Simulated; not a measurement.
## The 1T-CrSSe monolayer under a gate

How does the 1T-CrSSe monolayer take up charge from its gate?

Program: an electronic-structure code. Level of theory: plane-wave DFT, PBE-D3(BJ), built-in PAW. Results are calculated unless marked as measured.

Most raw output is cut from this account.

### Step 1. Set-up

The cell holds 3 atoms: 1 Se, 1 Cr and 1 S. Its edges and angles: a = 3.125 Å, b = 3.125 Å, c = 37.248 Å, α = 90.0°, β = 90.0°, γ = 120.0°. Vacuum lies along c.

### Step 2. Relaxation

The starting cell is a guess, so the in-plane lattice and the atoms are relaxed first, with the slab cut off from its images along the normal.

File input.yaml:

```yaml
crystal:
  lattice:
    - [3.125, 0.0, 0.0]
    - [-1.5625, 2.7063293868, 0.0]
    - [0.0, 0.0, 37.2484613474]
  atoms:
    - { symbol: Se, position: [0.6666666667, 0.3333333333, 0.4577370281] }
    - { symbol: Cr, position: [0.0, 0.0, 0.5030645829], spin: 3.0 }
    - { symbol: S, position: [0.3333333333, 0.6666666667, 0.5422629719] }
  periodic: [true, true, false]
magnetization:
  spin_polarized: true
kpoints:
  mp_grid: { grid: [12, 12, 1] }
hamiltonian:
  xc: pbe
  dispersion: d3bj
scf:
  occupations: { method: fermi_dirac, width: 0.05 }
  convergence: { dr2_threshold: 1.0e-09 }
relax:
  f_tol: 0.004
  max_steps: 90
  cell: {}
output:
  write_potential: true
  write_density: true
  volumetric_format: npy
```

Launch:

```
> dft run input.yaml --threads 8 --pin off --max-ram 12288MiB --backend cpu --events-out ev --progress --plain --runs-dir out
```

Elapsed: 35 s, on 8 threads of Intel Xeon 6975P-C (Granite Rapids), shared host; peak memory 1.1 GiB; 4.2 min of CPU time.

Step by step:

| step | energy less that of the first step (eV) | largest force component (eV/Å) | volume (Å³) |
| --- | --- | --- | --- |
| 1 | 0.0000 | 0.7743 | 315.02 |
| 2 | -0.1693 | 0.3971 | 337.58 |
| 3 | -0.2117 | 0.0616 | 365.16 |
| 4 | -0.2170 | 0.0117 | 358.43 |
| 5 | -0.2170 | 0.0261 | 357.97 |
| 6 | -0.2170 | 0.0009 | 358.21 |
| 7* | -0.2212 | 0.0009 | 358.21 |
| 8 | -0.2212 | 0.0011 | 359.06 |
| 9* | -0.2212 | 0.0011 | 359.06 |

Relaxation steps marked * repeat the geometry before them on a plane-wave basis chosen anew for their cell, so energy and pressure can jump there. Relaxation step 5 was tried and not accepted.

Forces are held to the 6 operations that the run works with; a distortion that breaks them can't arise in this run.

| cell as run | before | after | change |
| --- | --- | --- | --- |
| a (Å) | 3.125 | 3.336 | +6.8 % |
| b (Å) | 3.125 | 3.336 | +6.8 % |

The atoms that moved most (Å, along periodic axes as changes of fractional coordinates times the final cell, across vacuum about the mean position):

| atom | dx | dy | dz | length |
| --- | --- | --- | --- | --- |
| S3 | 0.000 | 0.000 | -0.157 | 0.157 |
| Se1 | 0.000 | 0.000 | 0.115 | 0.115 |
| Cr2 | 0.000 | 0.000 | 0.041 | 0.041 |

The relaxed structure:

```
Se Cr S
1.0
     3.33631    0.00000    0.00000
    -1.66816    2.88933    0.00000
     0.00000    0.00000   37.24846
Se Cr S
1 1 1
Direct
  0.66667 0.33333 0.46084
  0.00000 0.00000 0.50418
  0.33333 0.66667 0.53805
```

Numbers from this step:

| Property | Result |
| --- | --- |
| energy at zero smearing | -9751.1732 eV |
| total moment | 2.122 μB |
| site moments | -0.1701, 2.167, -0.09515 μB |

Site moment by atom:

| atom | site moment (μB) |
| --- | --- |
| Se1 | -0.17 |
| Cr2 | 2.17 |
| S3 | -0.10 |

The lattice constant a goes from 3.125 to 3.336 Å.

### Step 3. Gated layer, added electrons 0

The slab is cut off from its images along the normal. A charged sheet stands for each gate, the layer takes the opposite charge, and a barrier ahead of the sheet keeps electrons from leaking to it. The uncharged case sets the zero; a dense mesh is needed because few carriers fill a small part of the zone.

The cell differs from the one that the last finished run ended in (c 37.248 → 35.976 Å).

File input.yaml:

```yaml
crystal:
  lattice:
    - [3.336312809, 0.0, 0.0]
    - [-1.6681564045, 2.8893316476, 0.0]
    - [0.0, 0.0, 35.9760367365]
  atoms:
    - { symbol: Se, position: [0.6666666667, 0.3333333333, 0.4600284384], spin: -0.17 }
    - { symbol: Cr, position: [0.0, 0.0, 0.504902633], spin: 2.17 }
    - { symbol: S, position: [0.3333333333, 0.6666666667, 0.5399715616], spin: -0.1 }
  periodic: [true, true, false]
  symmetry: { detect: true }
magnetization:
  spin_polarized: true
kpoints:
  mp_grid: { grid: [54, 54, 1] }
  band_path:
    path: [[0, 0, 0], [0.5, 0, 0], [0.33333333, 0.33333333, 0], [0, 0, 0]]
    npoints: 16
hamiltonian:
  xc: pbe
  dispersion: d3bj
scf:
  occupations: { method: fermi_dirac, width: 0.02585 }
  convergence: { dr2_threshold: 1.0e-10 }
output:
  forces: true
  eigenvalues: true
  dos: { projected: true, e_range: [-3, 3], de: 0.01 }
  write_potential: true
  write_density: true
  volumetric_format: npy
  elf: true
external_charges:
  - { charge: 0, barrier: 10, axis: 3, height: 22.926, sigma: 0.25 }
```

Elapsed: 79 s, on 8 threads; peak memory 3.5 GiB; 9.8 min of CPU time.

This step gave:

```
energy at zero smearing                                                             : -9751.1714 eV
total moment                                                                        : 2.149 μB
site moments                                                                        : -0.1657, 2.182, -0.09353 μB
potential beyond the upper barrier and gate, less the barrier, from the Fermi level : 5.684 eV
```

Running mean over a fixed 2.5 Å (it still follows the layers) of the planar mean; beyond a gate it holds the 10 eV model barrier. Table of electron's electrostatic potential energy less the Fermi level by z:

| z (Å) | electron's electrostatic potential energy less the Fermi level (eV) |
| --- | --- |
| 4 | 5.46 |
| 5 | 5.46 |
| 6 | 5.46 |
| 7 | 5.46 |
| 8 | 5.46 |
| 9 | 5.46 |
| 10 | 5.46 |
| 11 | 5.46 |
| 12 | 5.46 |
| 13 | 5.46 |
| 14 | 5.31 |
| 15 | 3.22 |
| 16 | -0.691 |
| 17 | -5.01 |
| 18 | -7.01 |
| 19 | -6.66 |
| 20 | -1.37 |
| 21 | 3.77 |
| 22 | 6.96 |
| 23 | 11.0 |
| 24 | 14.8 |
| 25 | 15.7 |
| 26 | 15.7 |
| 27 | 15.7 |
| 28 | 15.7 |
| 29 | 15.7 |
| 30 | 15.7 |
| 31 | 15.7 |
| 32 | 15.7 |

The density of states has structure finer than the step of the table below, so its rows give means over 0.2 eV, whole bins alone (the curve runs from -3 to 2 eV). Peaks (eV: height): total -2.41: 6.15, -2.11: 5.28, -0.70: 4.72, -0.39: 6.70, -0.09: 6.48, 1.85: 5.29, 1.94: 5.77; up -2.11: 4.21, -1.58: 2.83, -1.31: 3.40, -0.85: 3.12, -0.70: 4.35, -0.39: 6.45, -0.09: 6.30; down -2.83: 2.60, -2.41: 5.22, -2.04: 2.86, -1.21: 1.86, -1.06: 2.52, 1.32: 2.93, 1.85: 3.90.

Density of states against energy, zero at the Fermi level; means over each step; values in states/eV a cell:

| energy (eV) | total | up | down |
| --- | --- | --- | --- |
| -2.8 | 2.37 | 0.231 | 2.14 |
| -2.6 | 3.37 | 1.16 | 2.22 |
| -2.4 | 2.86 | 0.959 | 1.90 |
| -2.2 | 2.75 | 1.56 | 1.19 |
| -2.0 | 3.01 | 1.49 | 1.52 |
| -1.8 | 2.46 | 1.33 | 1.13 |
| -1.6 | 2.98 | 1.90 | 1.08 |
| -1.4 | 2.99 | 1.81 | 1.18 |
| -1.2 | 2.34 | 0.911 | 1.43 |
| -1.0 | 2.03 | 0.917 | 1.12 |
| -0.8 | 2.73 | 2.28 | 0.449 |
| -0.6 | 1.92 | 1.59 | 0.322 |
| -0.4 | 2.30 | 2.05 | 0.253 |
| -0.2 | 2.16 | 1.95 | 0.203 |
| 0.0 | 2.88 | 2.72 | 0.164 |
| 0.2 | 1.27 | 1.14 | 0.130 |
| 0.4 | 1.01 | 0.913 | 0.0972 |
| 0.6 | 0.997 | 0.778 | 0.219 |
| 0.8 | 1.47 | 0.798 | 0.675 |
| 1.0 | 0.897 | 0 | 0.897 |
| 1.2 | 1.73 | 0 | 1.73 |
| 1.4 | 1.22 | 0 | 1.22 |
| 1.6 | 1.34 | 0.718 | 0.621 |
| 1.8 | 3.29 | 1.21 | 2.08 |

Projected DOS per atom over height of the atomic layer and energy from the Fermi level. Layers: Se Cr S from below.

Ten even steps from '0' (0.06 states/eV) to '9' (2.89 states/eV), each cell a mean:
```
291
030
020
040
020
110
100
110
130
150
050
141
141
311
432
332
321
422
422
244
234
223
```
Columns: height of the atomic layer (Å) from 16.6 to 19.4 (not evenly spaced); rows upwards: energy from the Fermi level (eV) from -2.98 to 1.97.

Projected DOS per atom, spin up over height of the atomic layer and energy from the Fermi level. Layers: Se Cr S from below.

Ten even steps from '0' (0.00 states/eV) to '9' (1.68 states/eV), each cell a mean:
```
142
031
000
000
000
101
111
221
361
291
191
162
172
010
351
351
231
331
421
221
111
021
```
Columns: height of the atomic layer (Å) from 16.6 to 19.4 (not evenly spaced); rows upwards: energy from the Fermi level (eV) from -2.98 to 1.97.

Projected DOS per atom, spin down over height of the atomic layer and energy from the Fermi level. Layers: Se Cr S from below.

Values in states/eV, 22 rows by 3 columns, each cell a mean:
```
0.41 2.21 0.15
0.13 0.63 0.06
0.11 0.86 0.06
0.13 1.44 0.13
0.05 0.69 0.09
0.03 0.48 0.07
0.04 0.02 0.02
0.05 0.04 0.02
0.07 0.05 0.03
0.09 0.06 0.04
0.13 0.08 0.04
0.18 0.10 0.05
0.29 0.11 0.09
0.89 0.16 0.45
0.72 0.16 0.45
0.59 0.17 0.34
0.58 0.18 0.33
0.81 0.21 0.44
0.55 0.24 0.38
0.35 0.85 1.05
0.45 0.67 1.00
0.64 0.45 0.89
```
Columns: height of the atomic layer (Å) from 16.6 to 19.4 (not evenly spaced); rows upwards: energy from the Fermi level (eV) from -2.98 to 1.97.

Deep bands are left out, so band numbers here count from the lowest band kept and differ from the log's. The electronic bands at the labelled points (eV, zero at the Fermi level; # counts the bands kept):

| point | up #6 | up #7 | up #8 | up #9 | down #5 | down #6 | down #7 | down #8 |
| --- | --- | --- | --- | --- | --- | --- | --- | --- |
| Γ | -1.23 | -0.33 | 0.89 | 0.89 | 0.71 | 0.71 | 1.07 | 1.07 |
| halfway | -1.42 | -0.77 | 0.11 | 0.53 | -1.14 | -0.63 | 0.98 | 2.01 |
| M | -1.13 | -1.07 | -0.52 | -0.21 | -2.05 | -1.06 | 0.65 | 2.02 |
| halfway | -2.19 | -0.71 | -0.38 | -0.11 | -2.12 | -2.09 | 1.27 | 2.03 |
| K | -2.54 | -0.73 | -0.26 | -0.10 | -2.26 | -2.21 | 1.77 | 1.95 |
| halfway | -1.30 | -0.79 | -0.08 | 0.43 | -1.53 | -1.10 | 1.33 | 1.77 |
| Γ | -1.23 | -0.33 | 0.89 | 0.89 | 0.71 | 0.71 | 1.07 | 1.07 |

Spin density in the ca plane at fractional y = 0.000, with atoms of Cr within 0.2 Å of it.

Values in e/Å³, 5 rows by 16 columns, each cell a mean:
```
0.0 0.0 0.0 0.0 0.0 0.0 0.0 0.0 0.6 0.8 0.0 0.0 0.0 0.0 0.0 0.0
0.0 0.0 0.0 0.0 0.0 0.0 0.0 0.0 0.0 0.1 0.0 0.0 0.0 0.0 0.0 0.0
0.0 0.0 0.0 0.0 0.0 0.0 0.0 0.0 0.0 0.0 0.0 0.0 0.0 0.0 0.0 0.0
0.0 0.0 0.0 0.0 0.0 0.0 0.0 0.0 0.1 0.2 0.0 0.0 0.0 0.0 0.0 0.0
0.0 0.0 0.0 0.0 0.0 0.0 0.0 0.0 0.9 1.3 0.0 0.0 0.0 0.0 0.0 0.0
```
Columns run along c (16.0 Å, from fractional 0.26 to 0.70 of the cell), rows up along a (3.3 Å). Atoms in or near the plane, at fractional coordinates: Cr at (0.50, 0.00).

ELF in the ca plane at fractional y = 0.000, with atoms of Cr within 0.2 Å of it. It is the smooth field of the valence electrons, not physical close to the nuclei.

Values, 5 rows by 16 columns, each cell a mean:
```
0.00 0.00 0.00 0.00 0.00 0.01 0.10 0.25 0.43 0.51 0.20 0.06 0.00 0.00 0.00 0.00
0.00 0.00 0.00 0.00 0.00 0.10 0.48 0.64 0.31 0.33 0.65 0.35 0.04 0.00 0.00 0.00
0.00 0.00 0.00 0.00 0.01 0.18 0.66 0.71 0.41 0.48 0.76 0.53 0.07 0.00 0.00 0.00
0.00 0.00 0.00 0.00 0.00 0.06 0.35 0.55 0.28 0.30 0.53 0.24 0.02 0.00 0.00 0.00
0.00 0.00 0.00 0.00 0.00 0.01 0.05 0.17 0.52 0.63 0.14 0.03 0.00 0.00 0.00 0.00
```
Columns run along c (16.0 Å, from fractional 0.26 to 0.70 of the cell), rows up along a (3.3 Å). Atoms in or near the plane, at fractional coordinates: Cr at (0.50, 0.00).

ELF of down spins in the ca plane at fractional y = 0.000, with atoms of Cr within 0.2 Å of it. It is the smooth field of the valence electrons, not physical close to the nuclei.

Ten even steps from '0' (0.00) to '9' (0.94), each cell a mean:
```
00000000000000011028993010000000000000000000
00000000000001344313541343100000000000000000
00000000000135667641015776521000000000000000
00000000001257777763247888742000000000000000
00000000001357777763257888752100000000000000
00000000000246777752136887631000000000000000
00000000000013456521212565310000000000000000
00000000000000123126872121000000000000000000
00000000000000011039994000000000000000000000
```
Columns run along c (16.0 Å, from fractional 0.30 to 0.74 of the cell), rows up along a (3.3 Å). Atoms in or near the plane, at fractional coordinates: Cr at (0.50, 0.00).

There is no gap.

### Step 4. Gated layer, added electrons -1×10¹³ per cm²

input.yaml, the sections that differ from step 3:

```yaml
total_charge: 0.00964
kpoints:
  mp_grid: { grid: [54, 54, 1] }
output:
  forces: true
  eigenvalues: true
  write_potential: true
  write_density: true
  volumetric_format: npy
external_charges:
  - { charge: 0, barrier: 10, axis: 3, height: 22.926, sigma: 0.25 }
  - { charge: -0.00964, axis: 3, height: 24.426, sigma: 0.5 }
# crystal, magnetization, hamiltonian, scf: as in step 3
```

Wall time 80 s (8 threads); peak memory 3.5 GiB; 10 min of CPU time.

This step gave:

```yaml
energy_at_zero_smearing: -9751.1133 eV
total_moment: 2.139 μB
site_moments: -0.1662, 2.176, -0.09431 μB
potential_beyond_the_upper_barrier_and_gate_less_the_barrier_from_the_fermi_level: 6.412 eV
```

Against the uncharged case this takes -0.73 V.

### Step 5. Gated layer, added electrons -2×10¹³ per cm²

Changes to input.yaml since step 4:

```diff
@@ -13,3 +13,3 @@
   spin_polarized: true
-total_charge: 0.00964
+total_charge: 0.019279
 kpoints:
@@ -30,2 +30,2 @@
   - { charge: 0, barrier: 10, axis: 3, height: 22.926, sigma: 0.25 }
-  - { charge: -0.00964, axis: 3, height: 24.426, sigma: 0.5 }
+  - { charge: -0.019279, axis: 3, height: 24.426, sigma: 0.5 }
```

Wall time 75 s (8 threads); peak memory 3.5 GiB.

Against the uncharged case this takes -1.46 V.

### Step 6. Gated layer, added electrons -4×10¹³ per cm²

Changes to input.yaml since step 5:

```diff
@@ -13,3 +13,3 @@
   spin_polarized: true
-total_charge: 0.019279
+total_charge: 0.038559
 kpoints:
@@ -30,2 +30,2 @@
   - { charge: 0, barrier: 10, axis: 3, height: 22.926, sigma: 0.25 }
-  - { charge: -0.019279, axis: 3, height: 24.426, sigma: 0.5 }
+  - { charge: -0.038559, axis: 3, height: 24.426, sigma: 0.5 }
```

Run time: 71 s. Hardware: 8 threads; peak memory 3.5 GiB.

Against the uncharged case this takes -2.93 V.

### Step 7. Gated layer, added electrons -7×10¹³ per cm²

Changes to input.yaml since step 6:

```diff
@@ -13,3 +13,3 @@
   spin_polarized: true
-total_charge: 0.038559
+total_charge: 0.067478
 kpoints:
@@ -30,2 +30,2 @@
   - { charge: 0, barrier: 10, axis: 3, height: 22.926, sigma: 0.25 }
-  - { charge: -0.038559, axis: 3, height: 24.426, sigma: 0.5 }
+  - { charge: -0.067478, axis: 3, height: 24.426, sigma: 0.5 }
```

It took 71 s on 8 threads; peak memory 3.5 GiB; 9 min of CPU time.

Against the uncharged case this takes -5.14 V.

### Step 8. Gated layer, added electrons -11×10¹³ per cm²

Changes to input.yaml since step 7:

```diff
@@ -13,3 +13,3 @@
   spin_polarized: true
-total_charge: 0.067478
+total_charge: 0.106037
 kpoints:
@@ -30,2 +30,2 @@
   - { charge: 0, barrier: 10, axis: 3, height: 22.926, sigma: 0.25 }
-  - { charge: -0.067478, axis: 3, height: 24.426, sigma: 0.5 }
+  - { charge: -0.106037, axis: 3, height: 24.426, sigma: 0.5 }
```

Run time: 74 s. Hardware: 8 threads; peak memory 3.5 GiB.

Against the uncharged case this takes -8.12 V.

### Step 9. Gated layer, added electrons 2×10¹³ per cm²

input.yaml, the sections that differ from step 8:

```yaml
total_charge: -0.019279
kpoints:
  mp_grid: { grid: [54, 54, 1] }
  band_path:
    path: [[0, 0, 0], [0.5, 0, 0], [0.33333333, 0.33333333, 0], [0, 0, 0]]
    npoints: 16
output:
  forces: true
  eigenvalues: true
  dos: { projected: true, e_range: [-3, 3], de: 0.01 }
  write_potential: true
  write_density: true
  volumetric_format: npy
  elf: true
external_charges:
  - { charge: 0, barrier: 10, axis: 3, height: 22.926, sigma: 0.25 }
  - { charge: 0.019279, axis: 3, height: 24.426, sigma: 0.5 }
# crystal, magnetization, hamiltonian, scf: as in step 8
```

The job ended after 74 s (8 threads; peak memory 3.5 GiB).

The density of states has structure finer than the step of the table below, so its rows give means over 0.2 eV, whole bins alone (the curve runs from -3 to 1.99 eV). Peaks (eV: height): total -2.61: 4.57, -2.43: 7.79, -2.05: 4.42, -1.32: 4.62, -0.70: 5.19, -0.10: 6.52, 1.86: 5.84; up -2.11: 2.80, -1.59: 3.10, -1.32: 3.33, -0.86: 3.17, -0.70: 4.82, -0.40: 4.16, -0.10: 6.34; down -2.55: 2.92, -2.43: 6.88, -2.05: 2.93, -1.06: 3.55, 1.33: 2.86, 1.86: 4.36.

The density of states by energy, zero at the Fermi level; means over each step; values in states/eV a cell:

| energy (eV) | total | up | down |
| --- | --- | --- | --- |
| -2.8 | 2.36 | 0.231 | 2.13 |
| -2.6 | 3.42 | 1.21 | 2.21 |
| -2.4 | 2.94 | 0.945 | 1.99 |
| -2.2 | 2.68 | 1.50 | 1.17 |
| -2.0 | 3.01 | 1.44 | 1.57 |
| -1.8 | 2.46 | 1.33 | 1.12 |
| -1.6 | 2.95 | 1.86 | 1.09 |
| -1.4 | 2.98 | 1.78 | 1.20 |
| -1.2 | 2.27 | 0.833 | 1.43 |
| -1.0 | 2.16 | 0.987 | 1.17 |
| -0.8 | 2.84 | 2.40 | 0.445 |
| -0.6 | 1.77 | 1.44 | 0.323 |
| -0.4 | 2.13 | 1.88 | 0.253 |
| -0.2 | 2.17 | 1.97 | 0.204 |
| 0.0 | 2.81 | 2.65 | 0.164 |
| 0.2 | 1.26 | 1.13 | 0.130 |
| 0.4 | 1.01 | 0.916 | 0.0974 |
| 0.6 | 0.966 | 0.752 | 0.214 |
| 0.8 | 1.45 | 0.775 | 0.671 |
| 1.0 | 0.884 | 0 | 0.884 |
| 1.2 | 1.69 | 0 | 1.69 |
| 1.4 | 1.29 | 0 | 1.29 |
| 1.6 | 1.40 | 0.768 | 0.631 |
| 1.8 | 3.24 | 1.22 | 2.02 |

Against the uncharged case this takes +1.45 V.

### Step 10. Gated layer, added electrons 6×10¹³ per cm²

Changes to input.yaml since step 9:

```diff
@@ -13,3 +13,3 @@
   spin_polarized: true
-total_charge: -0.019279
+total_charge: -0.057838
 kpoints:
@@ -35,2 +35,2 @@
   - { charge: 0, barrier: 10, axis: 3, height: 22.926, sigma: 0.25 }
-  - { charge: 0.019279, axis: 3, height: 24.426, sigma: 0.5 }
+  - { charge: 0.057838, axis: 3, height: 24.426, sigma: 0.5 }
```

Wall time 71 s (8 threads); peak memory 3.5 GiB.

Against the uncharged case this takes +4.31 V.

### Step 11. The series together

This step: plane-wave DFT, PBE-D3(BJ), built-in PAW; charging by gates.

The potential behind each gate is read from every run and counted from the uncharged case.

Voltage on the gate against the layer's Fermi level, from the uncharged case. Gate voltage against added electrons:

| added electrons (10¹³ per cm²) | gate voltage (V) |
| --- | --- |
| -11.00 | -8.12 |
| -7.00 | -5.14 |
| -4.00 | -2.93 |
| -2.00 | -1.46 |
| -1.00 | -0.728 |
| 0.00 | 0 |
| 2.00 | 1.45 |
| 6.00 | 4.31 |

Charge step over voltage step between neighbouring densities. Table of total capacitance by added electrons:

| added electrons (10¹³ per cm²) | total capacitance (µF/cm²) |
| --- | --- |
| -9.00 | 2.15 |
| -5.50 | 2.17 |
| -3.00 | 2.18 |
| -1.50 | 2.19 |
| -0.50 | 2.20 |
| 1.00 | 2.21 |
| 4.00 | 2.24 |

Work function of the face away from the gate. Work function of the far face against added electrons:

| added electrons (1e13 /cm²) | work function of the far face (eV) |
| --- | --- |
| -11.00 | 5.46 |
| -7.00 | 5.46 |
| -4.00 | 5.46 |
| -2.00 | 5.46 |
| -1.00 | 5.46 |
| 0.00 | 5.46 |
| 2.00 | 5.47 |
| 6.00 | 5.47 |

Table of total moment by added electrons:

| added electrons (1e13 /cm²) | total moment (μB) |
| --- | --- |
| -11.00 | 2.04 |
| -7.00 | 2.08 |
| -4.00 | 2.11 |
| -2.00 | 2.13 |
| -1.00 | 2.14 |
| 0.00 | 2.15 |
| 2.00 | 2.17 |
| 6.00 | 2.21 |

By hand: 10¹³ electrons per cm² are 0.001 e/Å², which by Gauss's law end a field of 0.181 V/Å. At 11×10¹³ holes per cm² the field towards a gate is 1.990 V/Å, which over the 5 Å from the outer atoms would drop 9.95 V; the run needs 8.12 V.

(Continued in part 2 of 2.)

[Logs are printed without paths, hosts, clocks, repeated set-up lines and the standing remarks that a program may print on its own settings, such as how far it seeks lower states.]

[Hosts, paths, dates, database ids (printed as entryN), source tags and the programs' standing remarks are cut or masked in the printed files.]

[Maps of the electrostatic potential energy from the program leave out the sawtooth potential of an applied field or a dipole correction, so their vacuum need not be flat; planar profiles and work functions include it.]

[The density of states shown here was stored with 400 of the rows of the run's finer table, so its peaks can read low, often by over a quarter, or be missed, and its means over a window can be off by a tenth or more.]
